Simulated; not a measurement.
# Bands, cutoff and cost in G0W0 for AlGa5Sb6 (zincblende [001] superlattice)

Wanted: a G0W0 gap for AlGa5Sb6 (zincblende [001] superlattice) that is converged in bands and cutoff, or an estimate of the limit.

Calculated with an electronic-structure code; G0W0 on LDA, plane waves, PAW; PAW set soft_1.

**1. The starting structure**

The cell holds 12 atoms: 5 Ga, 6 Sb and 1 Al. Cell: a = 4.291 Å, b = 4.291 Å, c = 18.115 Å, α = 90.0°, β = 90.0°, γ = 90.0°. It derives from GaSb. Regions: GaSb, 10 atoms (5 Ga and 5 Sb); AlSb, 2 atoms (1 Al and 1 Sb). The structure's axis is c.

The structure was relaxed with LDA. The runs that relaxed it are not among those shown. Spin-orbit coupling is left out unless a step names it.

**2. 351 empty bands, screening to 60 eV**

Now the one-shot GW correction: screening in the RPA, then the self-energy of the levels asked for. This step takes PAW set soft_1 files.

input.yaml

```yaml
crystal:
  lattice:
    - [4.290833383, 0.0, 0.0]
    - [0.0, 4.2910209117, 0.0]
    - [0.0, 0.0, 18.1153726145]
  atoms:
    - { symbol: Ga, position: [0.0, 0.0, 0.0427845421] }
    - { symbol: Sb, position: [0.5, 0.0, 0.1257917858] }
    - { symbol: Ga, position: [0.5, 0.5, 0.2087983461] }
    - { symbol: Sb, position: [0.0, 0.5, 0.2918598462] }
    - { symbol: Ga, position: [0.0, 0.0, 0.3749094363] }
    - { symbol: Sb, position: [0.5, 0.0, 0.4579637577] }
    - { symbol: Ga, position: [0.5, 0.5, 0.5410207173] }
    - { symbol: Sb, position: [0.0, 0.5, 0.6240313952] }
    - { symbol: Ga, position: [0.0, 0.0, 0.7070315066] }
    - { symbol: Sb, position: [0.5, 0.0, 0.7903505144] }
    - { symbol: Al, position: [0.5, 0.5, 0.8749023139] }
    - { symbol: Sb, position: [0.0, 0.5, 0.9594659207] }
kpoints:
  mp_grid: { grid: [4, 4, 2] }
hamiltonian:
  xc: lda
  pseudopotentials: { kind: paw, paw: { folder: soft_1 }, xc_functional: pbe }
scf:
  occupations: { method: fixed }
gw:
  n_empty_bands: 351
  ecut_chi: 60
  qp_bands: [v4, c4]
  qp_kpoints: band_edges
  screening: { model: contour_deformation }
```

On the command line:

```
dft run input.yaml --threads 3 --pin off --max-ram 92160MiB --backend cuda --events-out ev --progress --plain --runs-dir out --devices 1 --max-vram 13GiB
```

Numbers of over 12 decimals in the logs are rounded to 6 here.

Output:

```text
Warning: 4 symmetry operations that the atoms keep within the bar at which the run's group was sought (crystal.symmetry.tolerance 1.0e-5, or twice it) were not taken beside the 4 unitary ones that the detection took (of a slab, those that keep its plane). If the more symmetric cell is meant, write the vectors of crystal.lattice to more decimals, or, with the positions in fractional coordinates, give it by lengths and [...]
GPUs: using 1 of 1 available (devices: 1).
Engine: dft, x86_64-unknown-linux-gnu
Pseudopotentials: kind: paw
Pseudopotential: Ga, paw, valence charge 13, recommended cutoff 420 eV (normal), soft_1/Ga.paw
Pseudopotential: Sb, paw, valence charge 15, recommended cutoff 420 eV (normal), soft_1/Sb.paw
Pseudopotential: Al, paw, valence charge 3, recommended cutoff 420 eV (normal), soft_1/Al.paw
Functional definition: SPW92
  exchange = slater_x
  correlation = pw_c
device memory: the entry about to start is reckoned to put 4.9 GiB on a device that reports 45.1 GiB free (of which the cap on the GPU budget leaves the run 13.0 GiB)
GPU FFT provider: cuFFT
GPU libraries: cuBLAS 13.8.2, cuFFT 12.4.0, cuSOLVER 12.3.4
Crystal: 12 atoms, lattice volume = 333.541 Å³
Basis set: ecut = 420 eV, 6493 PW (Γ)
Bands: 95, of which v1, the nominal top of the filled ones, is band 79 counted from 1 (78 counted from 0)
Symmetry: 4 space group operations
Space group: Pmm2 (ITA 25), of the structure as read, at distance tolerance 6.9e-5 Å
k-points: 18 of 32
Non-local potential: Ga, projectors of the file, l = 0: 2, l = 1: 2, l = 2: 3, l = 3: 1
Non-local potential: Sb, projectors of the file, l = 0: 2, l = 1: 2, l = 2: 2, l = 3: 1
Non-local potential: Al, projectors of the file, l = 0: 2, l = 1: 2, l = 2: 1
PAW form: soft (Blöchl's): semilocal exchange-correlation on the pseudo side does not see the compensation charge
PAW frozen core: Ga, regenerated for the run's functional, and the local potential with it (the file was generated under x = pbe(κ = 0.804, μ = 0.219515), c = pbe(β = 0.066725))
PAW frozen core: Sb, regenerated for the run's functional, and the local potential with it (the file was generated under x = pbe(κ = 0.804, μ = 0.219515), c = pbe(β = 0.066725))
PAW frozen core: Al, regenerated for the run's functional, and the local potential with it (the file was generated under x = pbe(κ = 0.804, μ = 0.219515), c = pbe(β = 0.066725))
PAW one-centre angular grid: Ga, 590 points (default); XC on 64 Gauss nodes
PAW one-centre angular grid: Sb, 590 points (default); XC on 64 Gauss nodes
PAW one-centre angular grid: Al, 110 points (default); XC on 64 Gauss nodes
Initial density: superposition of atomic densities (chi_scale 0.1, normalization cell, long waves kept (reshape's long-wave potential 0.02 eV rms))
Initial wavefunctions: pseudopotential atomic-orbital guess
GPU buffer pool allocated for 112500 grid points (all kernels)
GPU transforms: local potential and band sums: pruned to the plane-wave sphere, on 30×30×125
Functional: x = slater, c = lda
SCF iter   1: F=—  HF=-57065.100083 eV  |F-HF|=—  |Δ(HF+E_count)|=         —  Δρ=3.22e-2  dr2=2.85e0  ethr=3.10e-3  ⟨swp⟩=4.8  Hψ=5309  notcnv=0  defer=204
preconditioner: auto → Resta (q_TF=auto, 2.409 Å⁻¹)  ε∞=3.2  [insulator: Δε(μ)=0.215 eV  Ē_g=13.524 eV  n_scr=84 (ndim 8)  ℏωp=20.1 eV  f_vac=0.001  ε∞_Penn≈3.2]
SCF iter   2: F=—  HF=-57064.547090 eV  |F-HF|=—  |Δ(HF+E_count)|=   5.53e-1  Δρ=1.82e-2  dr2=9.72e-1  ethr=1.81e-3  ⟨swp⟩=2.0  Hψ=2025  notcnv=0  defer=241
SCF iter   3: F=—  HF=-57064.280846 eV  |F-HF|=—  |Δ(HF+E_count)|=   2.66e-1  Δρ=1.84e-3  dr2=1.78e-2  ethr=6.15e-4  ⟨swp⟩=2.1  Hψ=2020  notcnv=0  defer=244
SCF iter   4: F=—  HF=-57064.280691 eV  |F-HF|=—  |Δ(HF+E_count)|=   1.55e-4  Δρ=1.52e-3  dr2=7.32e-3  ethr=1.12e-5  ⟨swp⟩=3.0  Hψ=3193  notcnv=0  defer=252
SCF iter   5: F=—  HF=-57064.279416 eV  |F-HF|=—  |Δ(HF+E_count)|=   1.27e-3  Δρ=4.40e-4  dr2=2.01e-3  ethr=4.63e-6  ⟨swp⟩=2.2  Hψ=2466  notcnv=0  defer=251
SCF iter   6: F=—  HF=-57064.279659 eV  |F-HF|=—  |Δ(HF+E_count)|=   2.43e-4  Δρ=2.43e-4  dr2=1.14e-3  ethr=1.27e-6  ⟨swp⟩=1.9  Hψ=1790  notcnv=0  defer=247
SCF iter   7: F=—  HF=-57064.279496 eV  |F-HF|=—  |Δ(HF+E_count)|=   1.63e-4  Δρ=8.03e-5  dr2=3.01e-5  ethr=7.20e-7  ⟨swp⟩=2.0  Hψ=2427  notcnv=0  defer=187
SCF iter   8: F=—  HF=-57064.279506 eV  |F-HF|=—  |Δ(HF+E_count)|=   1.04e-5  Δρ=2.47e-5  dr2=1.81e-6  ethr=1.90e-8  ⟨swp⟩=2.0  Hψ=2530  notcnv=0  defer=167
SCF iter   9: F=—  HF=-57064.279507 eV  |F-HF|=—  |Δ(HF+E_count)|=   9.74e-7  Δρ=7.43e-6  dr2=3.32e-7  ethr=1.15e-9  ⟨swp⟩=2.0  Hψ=2425  notcnv=0  defer=167
SCF iter  10: F=-57064.279507 eV  HF=-57064.279507 eV  |F-HF|=1.45e-7  |Δ(HF+E_count)|=   3.04e-8  Δρ=4.32e-6  dr2=7.31e-8  ethr=6.33e-11  ⟨swp⟩=12.4  Hψ=7620  notcnv=0
SCF 1 converged in 10 iterations: F = -57064.279507 eV  dr2 = 7.31e-8
  greatest PAW one-centre occupation: 0.996 electrons in one spin orbital (limit 2), on the Sb atom at site 3 (counted from 0), in its partial waves of l = 2
device memory: the entry about to start is reckoned to put 5.8 GiB (of the 6.0 GiB reckoned in all, the device holds 0.2 GiB already) on a device that reports 45.1 GiB free (of which the cap on the GPU budget leaves the run 12.8 GiB)
NSCF: frozen V_eff on 18 k-points
[...]
E_core_change = 12.050989  (= ΣΔE_core)
  E_smearing   = -0.000000  (= −TS)
  E_closure    = -0.000000  (closes the sum)
  Σ components = -57064.279507   (vs F -57064.279507, Δ=0.00e0)
--- Band table (eV; the first three rows and the last of 18) ---
  k-point 0: bands = [... 75 lower, 6.6643, 7.6694, 7.6698, 7.6776, 7.9250, 8.4989, 8.5069, 8.6873, ... 12 higher]
  k-point 1: bands = [... 75 lower, 7.2574, 7.2579, 7.3601, 7.3605, 8.4033, 8.4875, 8.7861, 8.8945, ... 12 higher]
  k-point 2: bands = [... 75 lower, 6.7416, 6.8089, 6.8394, 7.3703, 8.5879, 8.7734, 9.0146, 9.2977, ... 12 higher]
  k-point 17: bands = [... 75 lower, 4.8741, 4.8742, 4.8998, 4.9000, 8.9171, 9.0777, 9.0898, 9.1749, ... 12 higher]
--- G₀W₀: contour deformation, 8 samples at zero and on the imaginary axis and 1 off it, 32 q-points, 351 empty bands' worth ---
  eigenvalues of the whole cell's RPA ε∞ on this k-mesh (on a slab, of 1 + 4πα/V) = 254.6381, 255.6520, 262.5975; static W/v taken at q = 0 is 0.003936
  bands read: the sum over 430 bands ends inside a degenerate multiplet in 1 slot, whose members it reads at an even weight; the widest, k=17: bands 430 to 431 (counted from 1) at 1/2 each
  gw.qp_kpoints: band_edges: 13 of 18 stored k-points solved, in 2 passes; an edge of the gap read off the rows below is read off those points alone
    valence top: of the k-points left out ik 9 came nearest to being solved in a further pass, in band 79 (counted from 1, as in the quasiparticle table): it holds the edge there only if its correction is more favourable than any solved in that band by at least 1.219 eV; those differ by 0.219 eV
    conduction bottom: of the k-points left out ik 15 came nearest to being solved in a further pass, in band 80 (counted from 1, as in the quasiparticle table): it holds the edge there only if its correction is more favourable than any solved in that band by at least 0.864 eV; those differ by 0.717 eV
  `?` marks the rows in doubt; gw_qp.tsv's column doubts and the gw_qp event give each row's grounds
    ik  band        ε_KS         Σx   Σc(E_QP)       V_xc       Z   E_QP_lin       E_QP  E_QP is
     0    76      6.6643   -14.8542     1.3231   -13.5694  0.7426     6.7025     6.7026  root
     0    77      7.6694   -15.4688     0.9769   -14.6116  0.7571     7.7885     7.7890  root
     0    78      7.6698   -15.4690     0.9769   -14.6118  0.7571     7.7889     7.7894  root
     0    79      7.6776   -14.8269     0.4848   -14.5078  0.7609     7.8425     7.8433  root
     0    80      7.9250   -12.0288    -3.0715   -16.1708  0.7648     8.9349     8.9955  root
     0    81      8.4989    -7.2836    -3.5202   -11.1620  0.7604     8.8647     8.8571  root
     0    82      8.5069    -7.6486    -3.5264   -11.5537  0.7611     8.8943     8.8855  root
     0    83      8.6873    -7.5511    -3.5469   -11.4875  0.7600     9.0863     9.0767  root
     1    76      7.2574   -15.0087     1.0951   -13.9981  0.7515     7.3416     7.3420  root
     1    77      7.2579   -15.0089     1.0950   -13.9984  0.7515     7.3421     7.3425  root
     1    78      7.3601   -15.1911     1.0351   -14.2542  0.7530     7.4579     7.4583  root
     1    79      7.3605   -15.1913     1.0352   -14.2544  0.7530     7.4584     7.4588  root
     1    80      8.4033    -7.3036    -3.5047   -11.1621  0.7619     8.7643     8.7571  root
     1    81      8.4875    -7.5532    -3.4686   -11.3835  0.7616     8.8569     8.8492  root
     1    82      8.7861    -7.7958    -3.5279   -11.7565  0.7574     9.2320     9.2190  root
     1    83      8.8945    -8.2808    -3.4701   -12.1934  0.7573     9.3509     9.3370  root
     2    76      6.7416   -15.0528     1.3348   -13.7675  0.7447     6.7910     6.7911  root
     2    77      6.8089   -14.5707     0.8669   -13.8212  0.7522     6.9258     6.9263  root
     2    78      6.8394   -14.6048     0.8616   -13.8580  0.7522     6.9537     6.9542  root
     2    79      7.3703   -15.4057     1.1193   -14.3875  0.7532     7.4709     7.4714  root
     2    80      8.5879    -9.8708    -3.2739   -13.7657  0.7612     9.2537     9.2089  root ?
     2    81      8.7734    -9.5760    -3.3947   -13.5681  0.7603     9.4090     9.3708  root
     2    82      9.0146    -7.4761    -3.6805   -11.5610  0.7589     9.4299     9.4190  root
     2    83      9.2977    -8.3040    -3.7241   -12.5252  0.7533     9.8154     9.7948  root
     3    76      6.7394   -14.4315     0.9275   -13.5983  0.7504     6.8333     6.8337  root
[...]
3    80      8.7553    -9.9598    -3.3847   -13.9896  0.7593     9.4544     9.4003  root ?
     3    81      8.8522    -9.4827    -3.4669   -13.5605  0.7589     9.5055     9.4632  root ?
[...]
4    81      8.7189    -9.8602    -3.3894   -13.8564  0.7585     9.3670     9.3257  root ?
[...]
5    80      8.0387    -9.7227    -3.2529   -13.5976  0.7647     8.7052     8.6606  root ?
[...]
6    80      8.5877    -9.8709    -3.2736   -13.7655  0.7612     9.2533     9.2086  root ?
[...]
7    80      8.7548    -9.9597    -3.3845   -13.9892  0.7594     9.4539     9.3998  root ?
     7    81      8.8518    -9.4823    -3.4667   -13.5599  0.7589     9.5050     9.4627  root ?
[...]
8    83     10.0613    -9.5059    -3.8512   -13.9881  0.7463    10.7429    10.6924  root ?
[...]
12    81      8.7184    -9.8602    -3.3892   -13.8562  0.7585     9.3665     9.3252  root ?
[...]
13    80      8.0382    -9.7228    -3.2528   -13.5975  0.7647     8.7048     8.6602  root ?
[...]
17    76      4.8742   -14.2526     1.8953   -12.3269  0.7160     4.8438     4.8438  root
    17    77      4.8742   -14.2526     1.8953   -12.3269  0.7160     4.8438     4.8438  root
    17    78      4.8998   -14.1814     1.9024   -12.2254  0.7156     4.8461     4.8463  root
    17    79      4.9000   -14.1811     1.9024   -12.2250  0.7156     4.8462     4.8464  root
    17    80      8.9171    -7.7297    -3.4789   -11.6162  0.7589     9.3359     9.3247  root
    17    81      9.0777    -7.9995    -3.5171   -11.9224  0.7602     9.4945     9.4834  root
    17    82      9.0898    -7.9691    -3.5221   -11.8946  0.7599     9.5038     9.4932  root
    17    83      9.1749    -6.4641    -3.6521   -10.4006  0.7619     9.4636     9.4592  root
[key lines of the parts left out:]
SCF converged after 10 iterations
Free energy (F): -57064.279507 eV
Fermi energy:    7.677638 eV
```

It took 83 s on 1 × NVIDIA H100 80GB HBM3 (shared by 6 runs) with 3 threads of AMD EPYC 7R13 (Zen 3), shared host; peak memory 2.6 GiB.

The column dr2 measures how far the density is from self-consistency, as an energy; F and HF (Harris–Foulkes) agree once it is small.

Numbers from this step:

| Quantity | Value |
| --- | --- |
| bands summed | 430 |
| RPA ε∞ on this mesh (eigenvalues) | 254.6, 255.7, 262.6 |
| plane waves in the screening matrix | 347 |
| q-points in the mesh | 32 |
| G0W0 gap on the mesh | 0.8169 eV |
| k of the valence top | 0, 0, 0 |
| k of the conduction bottom | -0.5, 0, -0.5 |
| starting gap on the mesh | 0.2474 eV |
| Z at the valence top | 0.7609 |
| Z at the conduction bottom | 0.7647 |
| least direct G0W0 gap on the computed points | 1.014 eV |

The gap on the mesh goes from 0.25 eV to 0.82 eV, a correction of +0.57 eV, though a band edge has moved to another state. The program marks an edge row as in doubt.

**3. 1391 empty bands, screening to 150 eV**

Another rung: the empty bands reach about as high as the screening cutoff, so the two stay in balance.

input.yaml, as its differences from that of step 2:

```diff
@@ -26,4 +26,4 @@
 gw:
-  n_empty_bands: 351
-  ecut_chi: 60
+  n_empty_bands: 1391
+  ecut_chi: 150.0
   qp_bands: [v4, c4]
```

Output:

```text
[...]
GPUs: using 1 of 1 available (devices: 1).
[...]
GPU FFT provider: cuFFT
GPU libraries: cuBLAS 13.8.2, cuFFT 12.4.0, cuSOLVER 12.3.4
Crystal: 12 atoms, lattice volume = 333.541 Å³
Basis set: ecut = 420 eV, 6493 PW (Γ)
Bands: 95, of which v1, the nominal top of the filled ones, is band 79 counted from 1 (78 counted from 0)
[... 1 set-up line as in the run before ...]
[...]
k-points: 18 of 32
[...]
GPU buffer pool allocated for 112500 grid points (all kernels)
[...]
SCF iter   1: F=—  HF=-57065.100083 eV  |F-HF|=—  |Δ(HF+E_count)|=         —  Δρ=3.22e-2  dr2=2.85e0  ethr=3.10e-3  ⟨swp⟩=4.8  Hψ=5309  notcnv=0  defer=204
[...]
SCF iter  10: F=-57064.279507 eV  HF=-57064.279507 eV  |F-HF|=1.45e-7  |Δ(HF+E_count)|=   3.04e-8  Δρ=4.32e-6  dr2=7.31e-8  ethr=6.33e-11  ⟨swp⟩=12.4  Hψ=7620  notcnv=0
SCF 1 converged in 10 iterations: F = -57064.279507 eV  dr2 = 7.31e-8
[...]
NSCF: frozen V_eff on 18 k-points
[...]
G₀W₀ screening: q 1/18
[... further progress lines ...]
SCF converged after 10 iterations
Free energy (F): -57064.279507 eV
[...]
Internal energy: -57064.279507 eV  (E = F + TS)
E sigma→0 (E₀):  -57064.279507 eV
Fermi energy:    7.677638 eV
[...]
--- Band table (eV; the first three rows and the last of 18) ---
  k-point 0: bands = [... 75 lower, 6.6643, 7.6694, 7.6698, 7.6776, 7.9250, 8.4989, 8.5069, 8.6873, ... 12 higher]
  k-point 1: bands = [... 75 lower, 7.2574, 7.2579, 7.3601, 7.3605, 8.4033, 8.4875, 8.7861, 8.8945, ... 12 higher]
  k-point 2: bands = [... 75 lower, 6.7416, 6.8089, 6.8394, 7.3703, 8.5879, 8.7734, 9.0146, 9.2977, ... 12 higher]
  k-point 17: bands = [... 75 lower, 4.8741, 4.8742, 4.8998, 4.9000, 8.9171, 9.0777, 9.0898, 9.1749, ... 12 higher]
[...]
0    76      6.6643   -14.8542     0.9935   -13.5694  0.7413     6.3683     6.3731  root
     0    77      7.6694   -15.4688     0.5908   -14.6116  0.7550     7.3996     7.4029  root
     0    78      7.6698   -15.4690     0.5908   -14.6118  0.7550     7.4000     7.4034  root
     0    79      7.6776   -14.8269     0.0971   -14.5078  0.7589     7.4535     7.4556  root
     0    80      7.9250   -12.0288    -3.6670   -16.1708  0.7632     8.4150     8.3999  root
     0    81      8.4989    -7.2836    -3.7487   -11.1620  0.7597     8.6293     8.6286  root
     0    82      8.5069    -7.6486    -3.7636   -11.5537  0.7604     8.6492     8.6483  root
     0    83      8.6873    -7.5511    -3.7831   -11.4875  0.7591     8.8416     8.8405  root
[...]
17    80      8.9171    -7.7297    -3.7398   -11.6162  0.7581     9.0648     9.0638  root
    17    81      9.0777    -7.9995    -3.7751   -11.9224  0.7593     9.2264     9.2254  root
    17    82      9.0898    -7.9691    -3.7787   -11.8946  0.7591     9.2375     9.2365  root
    17    83      9.1749    -6.4641    -3.8548   -10.4006  0.7614     9.2569     9.2566  root
```

It took 8.3 min on 1 × NVIDIA H100 80GB HBM3 (shared by 6 runs) with 3 threads; peak memory 9.8 GiB.

Numbers from this step:

```
bands summed                                 : 1470
RPA ε∞ on this mesh (eigenvalues)            : 255.0, 256.0, 262.9
plane waves in the screening matrix          : 1393
q-points in the mesh                         : 32
G0W0 gap on the mesh                         : 0.8707 eV
k of the valence top                         : 0, 0, 0
k of the conduction bottom                   : -0.5, 0, -0.5
starting gap on the mesh                     : 0.2474 eV
Z at the valence top                         : 0.7589
Z at the conduction bottom                   : 0.7636
least direct G0W0 gap on the computed points : 0.9443 eV
```

Against the run with 4×4×2 mesh, 351 empty bands, screening to 60 eV, PAW set soft_1 files, the gap moves by +0.05 eV.

**4. Convergence and cost**

Times are wall times on 1 × NVIDIA H100 80GB HBM3 (shared by 6 runs) with 3 threads of AMD EPYC 7R13 (Zen 3), shared host, good to a factor of about two.

| mesh | files | frequency | bands summed | cutoff (eV) | start (eV) | G0W0 (eV) | time | host memory (GiB) |
| --- | --- | --- | --- | --- | --- | --- | --- | --- |
| 4×4×2 | PAW set soft_1 | contour deformation | 430 | 60 | 0.247 | 0.817 | 83 s | 2.6 |
| 4×4×2 | PAW set soft_1 | contour deformation | 1470 | 150 | 0.247 | 0.871 | 8.3 min | 9.8 |

How the two edges are built up, in eV (the quasiparticle level is the starting level plus Σx plus Σc less Vxc):

| run | edge | start | Σx | Σc | Vxc | Z | QP |
| --- | --- | --- | --- | --- | --- | --- | --- |
| 430 bands | valence top | 7.68 | -14.83 | 0.48 | -14.51 | 0.76 | 7.84 |
| 430 bands | conduction bottom | 8.04 | -9.72 | -3.25 | -13.60 | 0.76 | 8.66 |
| 1470 bands | valence top | 7.68 | -14.83 | 0.10 | -14.51 | 0.76 | 7.46 |
| 1470 bands | conduction bottom | 8.04 | -9.72 | -3.59 | -13.60 | 0.76 | 8.33 |

 Where G0W0 reorders the edges (430 bands and 1470 bands), the two states listed lie further apart at the start than the starting gap.

**5. Results**

```yaml
430_bands_60_ev: 0.817 eV
1470_bands_150_ev: 0.871 eV
mesh_and_start: 4×4×2, LDA
```

In words: From 430 to 1470 bands the gap moves by +0.05 eV while the time grows 6.0-fold. Σc changes by −0.39 eV at the valence top and −0.33 eV at the conduction bottom, so the levels themselves move more than the gap between them. The 4×4×2 mesh is coarse for this cell (its supercell is 17 Å along the shortest edge). The RPA ε∞ on it, from the LDA start, is 254.98, 255.99 and 262.88; such meshes misread the long-range screening, most where the gap is narrow. On this mesh the RPA ε∞ passes 90, more than nearly any semiconductor shows; a coarse mesh does this where one point with a narrow direct gap carries much weight. The screening is then too strong, and the G0W0 gap should not be taken as the material's. The many-body steps are scalar-relativistic: spin-orbit coupling is not in them.

[Paths, hosts, dates, memory and timing lines, banners, echoed tables and standing remarks are left out of the program output.]

[Logs are printed without paths, hosts, clocks, repeated set-up lines and the standing remarks that a program may print on its own settings, such as how far it seeks lower states.]

[Runs of the session that timed out or met a known fault of the program may be left out.]

[Cells called generated may have been cut or substituted from an entry of the Crystallography Open Database or the Materials Project.]

[Hosts, paths, dates, database ids (printed as entryN), source tags and the programs' standing remarks are cut or masked in the printed files.]
